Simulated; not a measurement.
# Sc on Pt(100): change of the work function, part 2 of 2

Aim: the work function of Pt(100) at several coverages of Sc (hollow site), and the dipole that each adsorbate carries.

Plane-wave DFT, PBE, built-in PAW (the session's first sound run).

So far, work function, upper face (eV): step 2 (the clean slab) 5.65; step 3 (37 atoms, coverage 0.111 ML, cell 3x3) 3.83; step 4 (17 atoms, coverage 0.25 ML, cell 2x2) 2.43.

### Step 5. Adsorbate added, k-mesh 6×6×1, coverage 0.5 ML

System of this step: Sc/Pt(100). The cell holds 18 atoms: 16 Pt and 2 Sc. Its edges and angles: a = 5.544 Å, b = 5.544 Å, c = 26.472 Å, α = 90.0°, β = 90.0°, γ = 90.0°. Vacuum lies along c.

input.yaml reads:

```yaml
crystal:
  lattice:
    - [5.5437171646, 0.0, 0.0]
    - [0.0, 5.5437171646, 0.0]
    - [0.0, 0.0, 26.47235771]
  atoms:
    - { symbol: Pt, position: [0.25, 0.25, 0.3399772736] }
    - { symbol: Pt, position: [0.0, 0.0, 0.4140167687] }
    - { symbol: Pt, position: [0.25, 0.25, 0.4895246803] }
    - { symbol: Pt, position: [0.0, 0.0, 0.5638495075] }
    - { symbol: Pt, position: [0.25, 0.75, 0.3399772736] }
    - { symbol: Pt, position: [0.0, 0.5, 0.4140167687] }
    - { symbol: Pt, position: [0.25, 0.75, 0.4895246803] }
    - { symbol: Pt, position: [0.0, 0.5, 0.5638495075] }
    - { symbol: Pt, position: [0.75, 0.25, 0.3399772736] }
    - { symbol: Pt, position: [0.5, 0.0, 0.4140167687] }
    - { symbol: Pt, position: [0.75, 0.25, 0.4895246803] }
    - { symbol: Pt, position: [0.5, 0.0, 0.5638495075] }
    - { symbol: Pt, position: [0.75, 0.75, 0.3399772736] }
    - { symbol: Pt, position: [0.5, 0.5, 0.4140167687] }
    - { symbol: Pt, position: [0.75, 0.75, 0.4895246803] }
    - { symbol: Pt, position: [0.5, 0.5, 0.5638495075] }
    - { symbol: Sc, position: [0.25, 0.25, 0.6600227264] }
    - { symbol: Sc, position: [0.75, 0.75, 0.6600227264] }
kpoints:
  mp_grid: { grid: [6, 6, 1] }
hamiltonian:
  xc: pbe
scf:
  occupations: { method: fermi_dirac, width: 0.1 }
  convergence: { dr2_threshold: 1.0e-08 }
efield:
  axis: 3
  dipole_correction: true
  ramp_position: 0.97
  ramp_width: 0.06
relax:
  f_tol: 0.02
  max_steps: 60
  constraints: [{ sites: [0, 1, 4, 5, 8, 9, 12, 13] }]
output:
  bader: true
  dos: { projected: true, e_range: [-8, 4] }
  write_potential: true
  write_density: true
  volumetric_format: npy
```

Run with:

```console
dft run input.yaml --threads 4 --pin off --max-ram 12288MiB --backend cpu --events-out ev --progress --plain --runs-dir out
```

It took 5.1 min on 4 threads of Intel Xeon Platinum 8259CL at 2.50GHz (Skylake/Cascade Lake), shared host; peak memory 3.9 GiB; 20 min of CPU time.

The steps of the relaxation:

| step | energy less that of the first step (eV) | largest force component (eV/Å) |
| --- | --- | --- |
| 1 | 0.0000 | 2.7886 |
| 2 | -1.8523 | 2.9177 |
| 3 | -3.2869 | 2.2346 |
| 4 | -3.9454 | 0.2139 |
| 5 | -3.9498 | 0.2178 |
| 6 | -3.9767 | 0.0147 |

Forces are held to the 16 operations that the run works with; a distortion that breaks them can't arise in this run.

The atoms that moved most (Å):

| atom | dx | dy | dz | length |
| --- | --- | --- | --- | --- |
| Sc18 | 0.000 | 0.000 | -0.668 | 0.668 |
| Sc17 | 0.000 | 0.000 | -0.668 | 0.668 |
| Pt4 | 0.000 | 0.000 | 0.188 | 0.188 |
| Pt8 | 0.000 | 0.000 | 0.188 | 0.188 |
| Pt16 | 0.000 | 0.000 | 0.188 | 0.188 |
| Pt12 | 0.000 | 0.000 | 0.188 | 0.188 |
| Pt7 | 0.000 | 0.000 | 0.044 | 0.044 |
| Pt11 | 0.000 | 0.000 | 0.044 | 0.044 |

Final coordinates:

```cif
data_structure
_symmetry_space_group_name_H-M 'P 1'
_symmetry_Int_Tables_number 1
_cell_length_a 5.5437
_cell_length_b 5.5437
_cell_length_c 26.4724
_cell_angle_alpha 90.000
_cell_angle_beta 90.000
_cell_angle_gamma 90.000
_cell_volume 813.57
loop_
_atom_site_label
_atom_site_type_symbol
_atom_site_fract_x
_atom_site_fract_y
_atom_site_fract_z
_atom_site_occupancy
Pt1 Pt 0.25000 0.25000 0.33998 1
Pt2 Pt 0.00000 0.00000 0.41402 1
Pt3 Pt 0.25000 0.25000 0.48982 1
Pt4 Pt 0.00000 0.00000 0.57096 1
Pt5 Pt 0.25000 0.75000 0.33998 1
Pt6 Pt 0.00000 0.50000 0.41402 1
Pt7 Pt 0.25000 0.75000 0.49117 1
Pt8 Pt 0.00000 0.50000 0.57096 1
Pt9 Pt 0.75000 0.25000 0.33998 1
Pt10 Pt 0.50000 0.00000 0.41402 1
Pt11 Pt 0.75000 0.25000 0.49117 1
Pt12 Pt 0.50000 0.00000 0.57096 1
Pt13 Pt 0.75000 0.75000 0.33998 1
Pt14 Pt 0.50000 0.50000 0.41402 1
Pt15 Pt 0.75000 0.75000 0.48982 1
Pt16 Pt 0.50000 0.50000 0.57096 1
Sc17 Sc 0.25000 0.25000 0.63480 1
Sc18 Sc 0.75000 0.75000 0.63480 1
```

Running mean over 1.96 Å of the planar mean; the ramp of the sawtooth is left out. Table of electron's electrostatic potential energy less the Fermi level by z:

| z (Å) | electron's electrostatic potential energy less the Fermi level (eV) |
| --- | --- |
| 4 | 5.67 |
| 5 | 5.67 |
| 6 | 5.63 |
| 7 | 4.96 |
| 8 | -3.03 |
| 9 | -11.3 |
| 10 | -12.0 |
| 11 | -12.0 |
| 12 | -11.4 |
| 13 | -11.8 |
| 14 | -10.1 |
| 15 | -12.0 |
| 16 | -9.56 |
| 17 | -3.88 |
| 18 | -0.478 |
| 19 | 2.05 |
| 20 | 2.62 |
| 21 | 2.74 |
| 22 | 2.76 |
| 23 | 2.76 |

The relaxation took 6 steps and lowered the energy by 4.0 eV; the largest force on the free atoms ends at 0.015 eV/Å.

The covered face has 2.76 eV, -2.88 eV against the clean one; the bare back face has moved by +0.02 eV, a measure of how thin the slab is.

### Step 6. Work function against coverage

This step: plane-wave DFT, PBE, built-in PAW; work function against coverage.

The runs are now put side by side.

Numbers from this step:

* work function of the clean face: 5.647 eV
* largest change of the work function: -3.218 eV

The work function of the covered face by coverage:

| coverage (adsorbates/nm²) | work function of the covered face (eV) |
| --- | --- |
| 0.00 | 5.65 |
| 1.45 | 3.83 |
| 3.25 | 2.43 |
| 6.51 | 2.76 |

The dipole per adsorbate comes from the change of the cell's dipole. Coverage, by row:

| coverage (1/nm²) | coverage (ML) | work function (eV) | change (eV) | dipole per adsorbate, positive end outwards (debye) | mean height of the added atoms over the highest substrate atom (Å) |
| --- | --- | --- | --- | --- | --- |
| 1.446 | 0.1111 | 3.834 | -1.813 | 3.37 | 1.607 |
| 3.254 | 0.25 | 2.429 | -3.218 | 2.641 | 1.602 |
| 6.508 | 0.5 | 2.763 | -2.884 | 1.186 | 1.69 |

### Step 7. The 0.25 ML cell at another level of theory, cutoff 420 eV, functional RPBE

This step: plane-wave DFT, RPBE, built-in PAW.

System of this step: Sc/Pt(100). The cell holds 17 atoms: 16 Pt and 1 Sc. Cell: a = 5.544 Å, b = 5.544 Å, c = 26.472 Å, α = 90.0°, β = 90.0°, γ = 90.0°. Vacuum lies along c.

The geometry is kept and the functional is RPBE.

input.yaml reads:

```yaml
crystal:
  lattice:
    - [5.5437171646, 0.0, 0.0]
    - [0.0, 5.5437171646, 0.0]
    - [0.0, 0.0, 26.47235771]
  atoms:
    - { symbol: Pt, position: [0.25, 0.25, 0.3399772736] }
    - { symbol: Pt, position: [0.0, 0.0, 0.4140167687] }
    - { symbol: Pt, position: [0.25, 0.25, 0.4912716061] }
    - { symbol: Pt, position: [-0.0052665185, -0.0052665185, 0.5683681633] }
    - { symbol: Pt, position: [0.25, 0.75, 0.3399772736] }
    - { symbol: Pt, position: [0.0, 0.5, 0.4140167687] }
    - { symbol: Pt, position: [0.25, 0.75, 0.4904790305] }
    - { symbol: Pt, position: [-0.0052665185, 0.5052665185, 0.5683681633] }
    - { symbol: Pt, position: [0.75, 0.25, 0.3399772736] }
    - { symbol: Pt, position: [0.5, 0.0, 0.4140167687] }
    - { symbol: Pt, position: [0.75, 0.25, 0.4904790305] }
    - { symbol: Pt, position: [0.5052665185, -0.0052665185, 0.5683681633] }
    - { symbol: Pt, position: [0.75, 0.75, 0.3399772736] }
    - { symbol: Pt, position: [0.5, 0.5, 0.4140167687] }
    - { symbol: Pt, position: [0.75, 0.75, 0.4890526574] }
    - { symbol: Pt, position: [0.5052665185, 0.5052665185, 0.5683681633] }
    - { symbol: Sc, position: [0.25, 0.25, 0.6288944772] }
kpoints:
  mp_grid: { grid: [6, 6, 1] }
hamiltonian:
  xc: rpbe
scf:
  occupations: { method: fermi_dirac, width: 0.1 }
  convergence: { dr2_threshold: 1.0e-08 }
efield:
  axis: 3
  dipole_correction: true
  ramp_position: 0.97
  ramp_width: 0.06
output:
  write_potential: true
  write_density: true
  volumetric_format: npy
```

Elapsed: 52 s, on 4 threads; peak memory 3.5 GiB.

This step gave:

- energy at zero smearing: -202725.4566 eV
- work function, upper face: 2.277 eV
- work function, lower face: 5.498 eV
- dipole along the normal: 0.5472 e·Å
- step between the vacuum levels: -3.222 eV

The work function comes to 2.28 eV, -0.15 eV from the first level.

### Step 8. The 0.25 ML cell at another level of theory, cutoff 1350 eV, functional PBE

This step: plane-wave DFT, PBE, JTH PAW.

The geometry is kept and the functional is PBE; other changes against the main runs: JTH PAW files and cutoff 420 → 1350.

input.yaml: that of step 7 with these lines changed.

```diff
@@ -26,3 +26,4 @@
 hamiltonian:
-  xc: rpbe
+  xc: pbe
+  pseudopotentials: { kind: paw, source: jth }
 scf:
```

Elapsed: 4.4 min, on 4 threads; peak memory 8 GiB; 17 min of CPU time.

Numbers from this step:

```
energy at zero smearing        : -164809.4983 eV
work function, upper face      : 2.424 eV
work function, lower face      : 5.671 eV
dipole along the normal        : 0.5514 e·Å
step between the vacuum levels : -3.247 eV
```

The work function comes to 2.42 eV, -0.00 eV from the first level.

### Step 9. The 0.25 ML cell at another level of theory, cutoff 420 eV, functional LDA

This step: plane-wave DFT, LDA, built-in PAW.

The geometry is kept and the functional is LDA.

input.yaml: that of step 8 with these lines changed.

```diff
@@ -26,4 +26,3 @@
 hamiltonian:
-  xc: pbe
-  pseudopotentials: { kind: paw, source: jth }
+  xc: lda
 scf:
```

Elapsed: 52 s, on 4 threads; peak memory 3.5 GiB; 3.4 min of CPU time.

The work function comes to 2.73 eV, +0.30 eV from the first level.

### Step 10. Side by side

Times are for 4 threads of Intel Xeon Platinum 8259CL at 2.50GHz (Skylake/Cascade Lake), shared host. Results by setting:

| no. | functional | work function, upper face (eV) | dipole along the normal (e·Å) | time | memory (GiB) |
| --- | --- | --- | --- | --- | --- |
| 1 | rpbe | 2.277 | 0.5472 | 52 s | 3.5 |
| 2 | pbe | 2.424 | 0.5514 | 4.4 min | 8.0 |
| 3 | lda | 2.728 | 0.5641 | 52 s | 3.5 |

### Step 11. Varying the input

This step: plane-wave DFT, PBE, built-in PAW, but for the change named below.

System of this step: Sc/Pt(100). The cell holds 18 atoms: 16 Pt and 2 Sc. Its edges and angles: a = 5.544 Å, b = 5.544 Å, c = 26.472 Å, α = 90.0°, β = 90.0°, γ = 90.0°. Vacuum lies along c.

An input spoilt on purpose, to show how the run answers: it repeats the earlier run at 0.5 ML with hamiltonian.xc from pbe to b3-lyp, and scf.max_iter set to 80.

input.yaml reads:

```yaml
crystal:
  lattice:
    - [5.5437171646, 0.0, 0.0]
    - [0.0, 5.5437171646, 0.0]
    - [0.0, 0.0, 26.47235771]
  atoms:
    - { symbol: Pt, position: [0.25, 0.25, 0.3399772736] }
    - { symbol: Pt, position: [0.0, 0.0, 0.4140167687] }
    - { symbol: Pt, position: [0.25, 0.25, 0.4895246803] }
    - { symbol: Pt, position: [0.0, 0.0, 0.5638495075] }
    - { symbol: Pt, position: [0.25, 0.75, 0.3399772736] }
    - { symbol: Pt, position: [0.0, 0.5, 0.4140167687] }
    - { symbol: Pt, position: [0.25, 0.75, 0.4895246803] }
    - { symbol: Pt, position: [0.0, 0.5, 0.5638495075] }
    - { symbol: Pt, position: [0.75, 0.25, 0.3399772736] }
    - { symbol: Pt, position: [0.5, 0.0, 0.4140167687] }
    - { symbol: Pt, position: [0.75, 0.25, 0.4895246803] }
    - { symbol: Pt, position: [0.5, 0.0, 0.5638495075] }
    - { symbol: Pt, position: [0.75, 0.75, 0.3399772736] }
    - { symbol: Pt, position: [0.5, 0.5, 0.4140167687] }
    - { symbol: Pt, position: [0.75, 0.75, 0.4895246803] }
    - { symbol: Pt, position: [0.5, 0.5, 0.5638495075] }
    - { symbol: Sc, position: [0.25, 0.25, 0.6600227264] }
    - { symbol: Sc, position: [0.75, 0.75, 0.6600227264] }
kpoints:
  mp_grid: { grid: [6, 6, 1] }
hamiltonian:
  xc: b3-lyp
scf:
  occupations: { method: fermi_dirac, width: 0.1 }
  convergence: { dr2_threshold: 1.0e-08 }
  max_iter: 80
efield:
  axis: 3
  dipole_correction: true
  ramp_position: 0.97
  ramp_width: 0.06
relax:
  f_tol: 0.02
  max_steps: 60
  constraints: [{ sites: [0, 1, 4, 5, 8, 9, 12, 13] }]
output:
  bader: true
  dos: { projected: true, e_range: [-8, 4] }
  write_potential: true
  write_density: true
  volumetric_format: npy
```

Wall time 0.03 s (4 threads); peak memory 0.028 GiB.

The input was rejected at the start.

The program's message: “Error: YAML parse error: error: line 28 column 7: hamiltonian.xc: unknown variant `b3-lyp`, expected one of `lda`, `lda-pw`, `pw92`, `pbe`, `pbesol`, `rpbe`, `revpbe`, `blyp`, `pbe0`, `revpbe0`, `b3ly …”

The fault put into the input: an unknown functional.

### Step 12. A changed input

This step: plane-wave DFT, PBE, built-in PAW.

System of this step: Pt(100). The cell holds 4 atoms: 4 Pt. Its edges and angles: a = 2.772 Å, b = 2.772 Å, c = 23.880 Å, α = 90.0°, β = 90.0°, γ = 90.0°. Vacuum lies along c.

An input spoilt on purpose, to show how the run answers: it repeats the earlier run at 0 ML with scf.mixing to algorithm: broyden, beta: 1.5, ndim: 1, preconditioner: none, and scf.max_iter set to 100.

input.yaml reads:

```yaml
crystal:
  lattice:
    - [2.7718585823, 0.0, 0.0]
    - [0.0, 2.7718585823, 0.0]
    - [0.0, 0.0, 23.88]
  atoms:
    - { symbol: Pt, position: [0.5, 0.5, 0.3768844221] }
    - { symbol: Pt, position: [0.0, 0.0, 0.458961474] }
    - { symbol: Pt, position: [0.5, 0.5, 0.541038526] }
    - { symbol: Pt, position: [0.0, 0.0, 0.6231155779] }
kpoints:
  mp_grid: { grid: [11, 11, 1] }
hamiltonian:
  xc: pbe
scf:
  occupations: { method: fermi_dirac, width: 0.1 }
  convergence: { dr2_threshold: 1.0e-08 }
  mixing: { algorithm: broyden, beta: 1.5, ndim: 1, preconditioner: none }
  max_iter: 100
efield:
  axis: 3
  dipole_correction: true
  ramp_position: 0.97
  ramp_width: 0.06
relax:
  f_tol: 0.02
  max_steps: 60
  constraints: [{ sites: [0, 1] }]
output:
  write_potential: true
  write_density: true
  volumetric_format: npy
```

Run time: 0.03 s. Hardware: 4 threads; peak memory 0.044 GiB.

The program refused the input before any cycle.

The program's message: “Error: invalid value for `scf.mixing.beta`: must be finite and in (0, 1]; got 1.5”

The fault put into the input: mixing far too strong.

### Step 13. Results

```
work function of the clean face                        : 5.65 eV
work function at 0.11 ML                               : 3.83 eV
work function at 0.25 ML                               : 2.43 eV
work function at 0.5 ML                                : 2.76 eV
dipole per adsorbate at 0.11 ML, positive end outwards : 3.37 D
```

**Reading.** Sc lowers the work function of Pt(100) at the lowest coverage, by 1.81 eV: the adsorbate layer has its positive end outwards. The dipole per adsorbate falls from 3.37 to 1.19 D as the layer fills. Neighbouring dipoles depolarise each other, and heights and bonding change with coverage too. The work function passes a minimum near 0.25 ML among the coverages run and rises again. The slab has 4 layers, at the tabulated experimental lattice constant, one starting site was run, and quantum-size effects of a slab this thin can reach one or two tenths of an eV. The main runs have no spin polarisation; a magnetic state could lie lower and would change these results.

[Logs are printed without paths, hosts, clocks, repeated set-up lines and the standing remarks that a program may print on its own settings, such as how far it seeks lower states.]

[Hosts, paths, dates, database ids (printed as entryN), source tags and the programs' standing remarks are cut or masked in the printed files.]

[Maps of the electrostatic potential energy from the program leave out the sawtooth potential of an applied field or a dipole correction, so their vacuum need not be flat; planar profiles and work functions include it.]
